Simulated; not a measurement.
# Simulated STM of Ni(100)-c(2x2)-Br, hollow site, part 4 of 4

Aim: Tersoff-Hamann images and vacuum spectra of Ni(100)-c(2x2)-Br, hollow site.

Plane-wave DFT, LDA, built-in PAW (the session's first sound run).

So far, work function, upper face (eV): step 2 (relaxation, LDA) 4.55; step 3 (images and spectra, LDA) 4.53; step 4 (another functional: hamiltonian.xc = "pbe") 4.21; step 5 (another functional: hamiltonian.xc = "rpbe") 4.10.

### 6. A changed input

This step: plane-wave DFT, LDA, built-in PAW; Tersoff-Hamann images.

A run with a changed input: it repeats the earlier run that gave the images with kpoints.mp_grid.grid from [18, 18, 1] to [4, 4, 1]; its output block differs too.

File input.yaml:

```yaml
crystal:
  lattice:
    - [3.52, 0.0, 0.0]
    - [0.0, 3.52, 0.0]
    - [0.0, 0.0, 24.0390179078]
  atoms:
    - { symbol: Ni, position: [0.0, 0.5, 0.3535918161], spin: 0.7 }
    - { symbol: Ni, position: [0.5, 0.0, 0.3535918161], spin: 0.7 }
    - { symbol: Ni, position: [0.0, 0.0, 0.4268061216], spin: 0.7 }
    - { symbol: Ni, position: [0.5, 0.5, 0.4268061216], spin: 0.7 }
    - { symbol: Ni, position: [0.0, 0.5, 0.4950128488], spin: 0.7 }
    - { symbol: Ni, position: [0.5, 0.0, 0.4957745121], spin: 0.7 }
    - { symbol: Ni, position: [0.0, 0.0, 0.5644654561], spin: 0.7 }
    - { symbol: Ni, position: [0.5, 0.5, 0.5644654561], spin: 0.7 }
    - { symbol: Br, position: [0.5, 0.0, 0.6330383414] }
magnetization:
  spin_polarized: true
kpoints:
  mp_grid: { grid: [4, 4, 1] }
hamiltonian:
  xc: lda
scf:
  occupations: { method: fermi_dirac, width: 0.05 }
  convergence: { dr2_threshold: 1.0e-09 }
  n_extra_bands: 20
efield:
  axis: 3
  dipole_correction: true
  ramp_position: 0.97
  ramp_width: 0.06
output:
  band_densities: [{ e_range: [-0.4, 0] }, { e_range: [0, 0.4] }]
  write_potential: true
  write_density: true
  volumetric_format: npy
```

Run with:

```sh
$ dft run input.yaml --threads 4 --pin off --max-ram 12288MiB --backend cpu --events-out ev --progress --plain --runs-dir out
```

Numbers of over 12 decimals in the logs are rounded to 6 here.

Log:

```text
[...]
Crystal: 9 atoms, lattice volume = 297.853 Å³
Basis set: ecut = 420 eV, 5829 PW (Γ)
Bands: 96, of which v1, the nominal top of the filled ones, is band 76 counted from 1 (75 counted from 0)
Symmetry: 8 space group operations
k-points: 6 of 16
[...]
Starting moments: Σ|m| = 5.6 μB on 8 of 9 sites
[...]
SCF iter   1: F=—  HF=-48870.040307 eV  |F-HF|=—  |Δ(HF+E_count)|=         —  Δρ=2.57e-2 (↑2.21e-2 ↓2.57e-2)  dr2=2.56e1  dr2_m=4.24e-1  M=5.282 μB ∫|m|=5.542 μB  β_m=1.00  ethr=3.10e-3  p=0.000 e·Å  D=9.73e-7 V/Å  ΔV_dip=-0.00 eV  dr2_dipole=4.14e0  V_vac-E_F(+/−)=7.09/7.09 eV  ⟨swp⟩=11.0  Hψ=6587  notcnv=0  defer=36
[...]
SCF iter  24: F=-48878.311191 eV  HF=-48878.311191 eV  |F-HF|=1.05e-9  |Δ(HF+E_count)|=  1.46e-10  Δρ=2.72e-8 (↑9.97e-9 ↓2.72e-8)  dr2=3.53e-12  dr2_m=3.85e-13  M=4.996 μB ∫|m|=5.570 μB  ethr=1.00e-12  p=0.050 e·Å  D=3.02e-2 V/Å  ΔV_dip=-0.72 eV  dr2_dipole=2.58e-15  V_vac-E_F(+/−)=4.51/5.24 eV  ⟨swp⟩=1.2  Hψ=2403  notcnv=0
SCF 1 converged in 24 iterations: F = -48878.311191 eV  dr2 = 3.53e-12
[...]
SCF converged after 24 iterations
[...]
Magnetization: 4.9960 μB (77.9980 up, 73.0020 down)
Absolute magnetization: 5.5744 μB (∫|ρ↑−ρ↓|, with the PAW one-centre terms)
[...]
Per-site moments (μB) at R_I (Å): [(0.712582, 1.026719), (0.731509, 1.026719), (0.656040, 0.992229), (0.656040, 0.992229), (0.708684, 0.992229), (0.571887, 0.995508), (0.548479, 0.994707), (0.548479, 0.994707), (0.082396, 0.994707)]
Free energy (F): -48878.311191 eV
[...]
Internal energy: -48878.190161 eV  (E = F + TS)
E sigma→0 (E₀):  -48878.250676 eV
Entropy (-TS):   -0.121030 eV (-13.448 meV/atom)
Fermi energy:    2.716179 eV
Dipole field:    D = 0.030152 V/Å  (p = 0.049632 e·Å, saw-weighted, corrected)
Work function:   Φ+ = 4.5121 eV   Φ− = 5.2369 eV
[...]
--- Band table (eV; the first three rows and the last of 12) ---
  k-point 0 ↑: bands = [... 72 lower, 2.2008, 2.2065, 2.2466, 2.3365, 2.3365, 2.4302, 2.5744, 3.9503, ... 16 higher]
  k-point 1 ↑: bands = [... 72 lower, 1.9998, 2.0273, 2.0938, 2.1562, 2.2151, 2.4645, 3.1750, 3.5311, ... 16 higher]
  k-point 2 ↑: bands = [... 72 lower, 1.7531, 1.9637, 1.9997, 2.1700, 2.1988, 2.4849, 2.9076, 3.2302, ... 16 higher]
  k-point 5 ↓: bands = [... 72 lower, 2.8025, 2.8230, 2.8853, 2.8853, 3.3256, 3.5638, 3.5638, 4.0121, ... 16 higher]
--- Band densities, each state counted as filled ---
  window                                       electrons  max residual (eV)  cut levels
  e_range: [-0.4, 0]                 0.875000 + 5.312500             1.4e-6           0
  e_range: [0, 0.4]                  0.437500 + 5.000000             1.3e-5           0
```

Elapsed: 32 s, on 4 threads of Arm Neoverse V1, shared host; peak memory 0.99 GiB; 2 min of CPU time.

| quantity | this run | earlier run | difference |
| --- | --- | --- | --- |
| work function, upper face (eV) | 4.512 | 4.532 | -0.020 |
| work function, lower face (eV) | 5.237 | 5.280 | -0.043 |
| dipole along the normal (e·Å) | 0.04963 | 0.05123 | -0.0016 |
| total moment (μB) | 4.996 | 5.348 | -0.35 |
| decay constant at -0.4 V (Å⁻¹) | 1.256 | 1.209 | 0.047 |
| corrugation at -0.4 V, setpoint from 2.5 Å (Å) | 0.6149 | 0.6654 | -0.051 |
| corrugation at -0.4 V, setpoint from 2.5 Å, polarised tip (Å) | 0.7644 | 0.7164 | 0.048 |
| decay constant at +0.4 V (Å⁻¹) | 1.228 | 1.179 | 0.049 |
| corrugation at +0.4 V, setpoint from 2.5 Å (Å) | 0.4984 | 0.6028 | -0.10 |

What moves beyond 0.01 in its unit (for the dipole 0.5 % and 5e-5 e·Å, for corrugations under 0.1 Å a tenth of their size): total moment (-0.352 μB), corrugation at +0.4 V, setpoint from 2.5 Å (-0.104 Å), dipole along the normal (-0.0016 e·Å), corrugation at -0.4 V, setpoint from 2.5 Å (-0.0506 Å) and decay constant at +0.4 V (+0.0493 Å⁻¹), among others.

The change shows in the results, which are not taken further.

### 7. Summary of results

| Property | Result |
| --- | --- |
| work function | 4.53 eV |
| filled states, sample bias -0.05 V, setpoint the mean density at 2.5 Å | corrugation 0.54 Å, highest over Br |
| filled states, sample bias -0.05 V, setpoint the mean density at 4 Å | corrugation 0.14 Å, highest over Br |
| filled states, sample bias -0.4 V, setpoint the mean density at 2.5 Å | corrugation 0.67 Å, highest over Br |
| filled states, sample bias -0.4 V, setpoint the mean density at 4 Å | corrugation 0.21 Å, highest over Br |
| filled states, sample bias -1.2 V, setpoint the mean density at 2.5 Å | corrugation 0.62 Å, highest over Br |
| filled states, sample bias -1.2 V, setpoint the mean density at 4 Å | corrugation 0.20 Å, highest over Br |
| empty states, sample bias +0.05 V, setpoint the mean density at 2.5 Å | corrugation 0.74 Å, highest over Br |
| empty states, sample bias +0.05 V, setpoint the mean density at 4 Å | corrugation 0.32 Å, highest over Br |
| empty states, sample bias +0.4 V, setpoint the mean density at 2.5 Å | corrugation 0.60 Å, highest over Br |
| empty states, sample bias +0.4 V, setpoint the mean density at 4 Å | corrugation 0.19 Å, highest over Br |
| empty states, sample bias +1.2 V, setpoint the mean density at 2.5 Å | corrugation 0.65 Å, highest over Br |
| empty states, sample bias +1.2 V, setpoint the mean density at 4 Å | corrugation 0.21 Å, highest over Br |

What this shows: The bright spots lie over Br in the filled states and over Br in the empty states, with corrugations from 0.14 to 0.74 Å. Between 3 and 5 Å the density falls as exp(−2κz) with κ from 1.13 to 1.26 Å⁻¹, so the current drops by a factor of 9.6 to 12 per ångström. A spin-polarised tip changes the corrugation; over all biases run the largest change is from 0.74 to 0.85 Å. Windows of 0.1 eV or less hold few states of the mesh, so their images are sensitive to sampling. The Tersoff-Hamann model takes an s-wave tip and leaves out forces between tip and sample. Images nearer than 3 Å are at the edge of what it can describe. The in-plane cell was held at the value typed in, not relaxed. The magnetic order is the one reached from the typed start; other orders were not compared. Spin-orbit coupling is left out.

[Logs are printed without paths, hosts, clocks, repeated set-up lines and the standing remarks that a program may print on its own settings, such as how far it seeks lower states.]

[Hosts, paths, dates, database ids (printed as entryN), source tags and the programs' standing remarks are cut or masked in the printed files.]
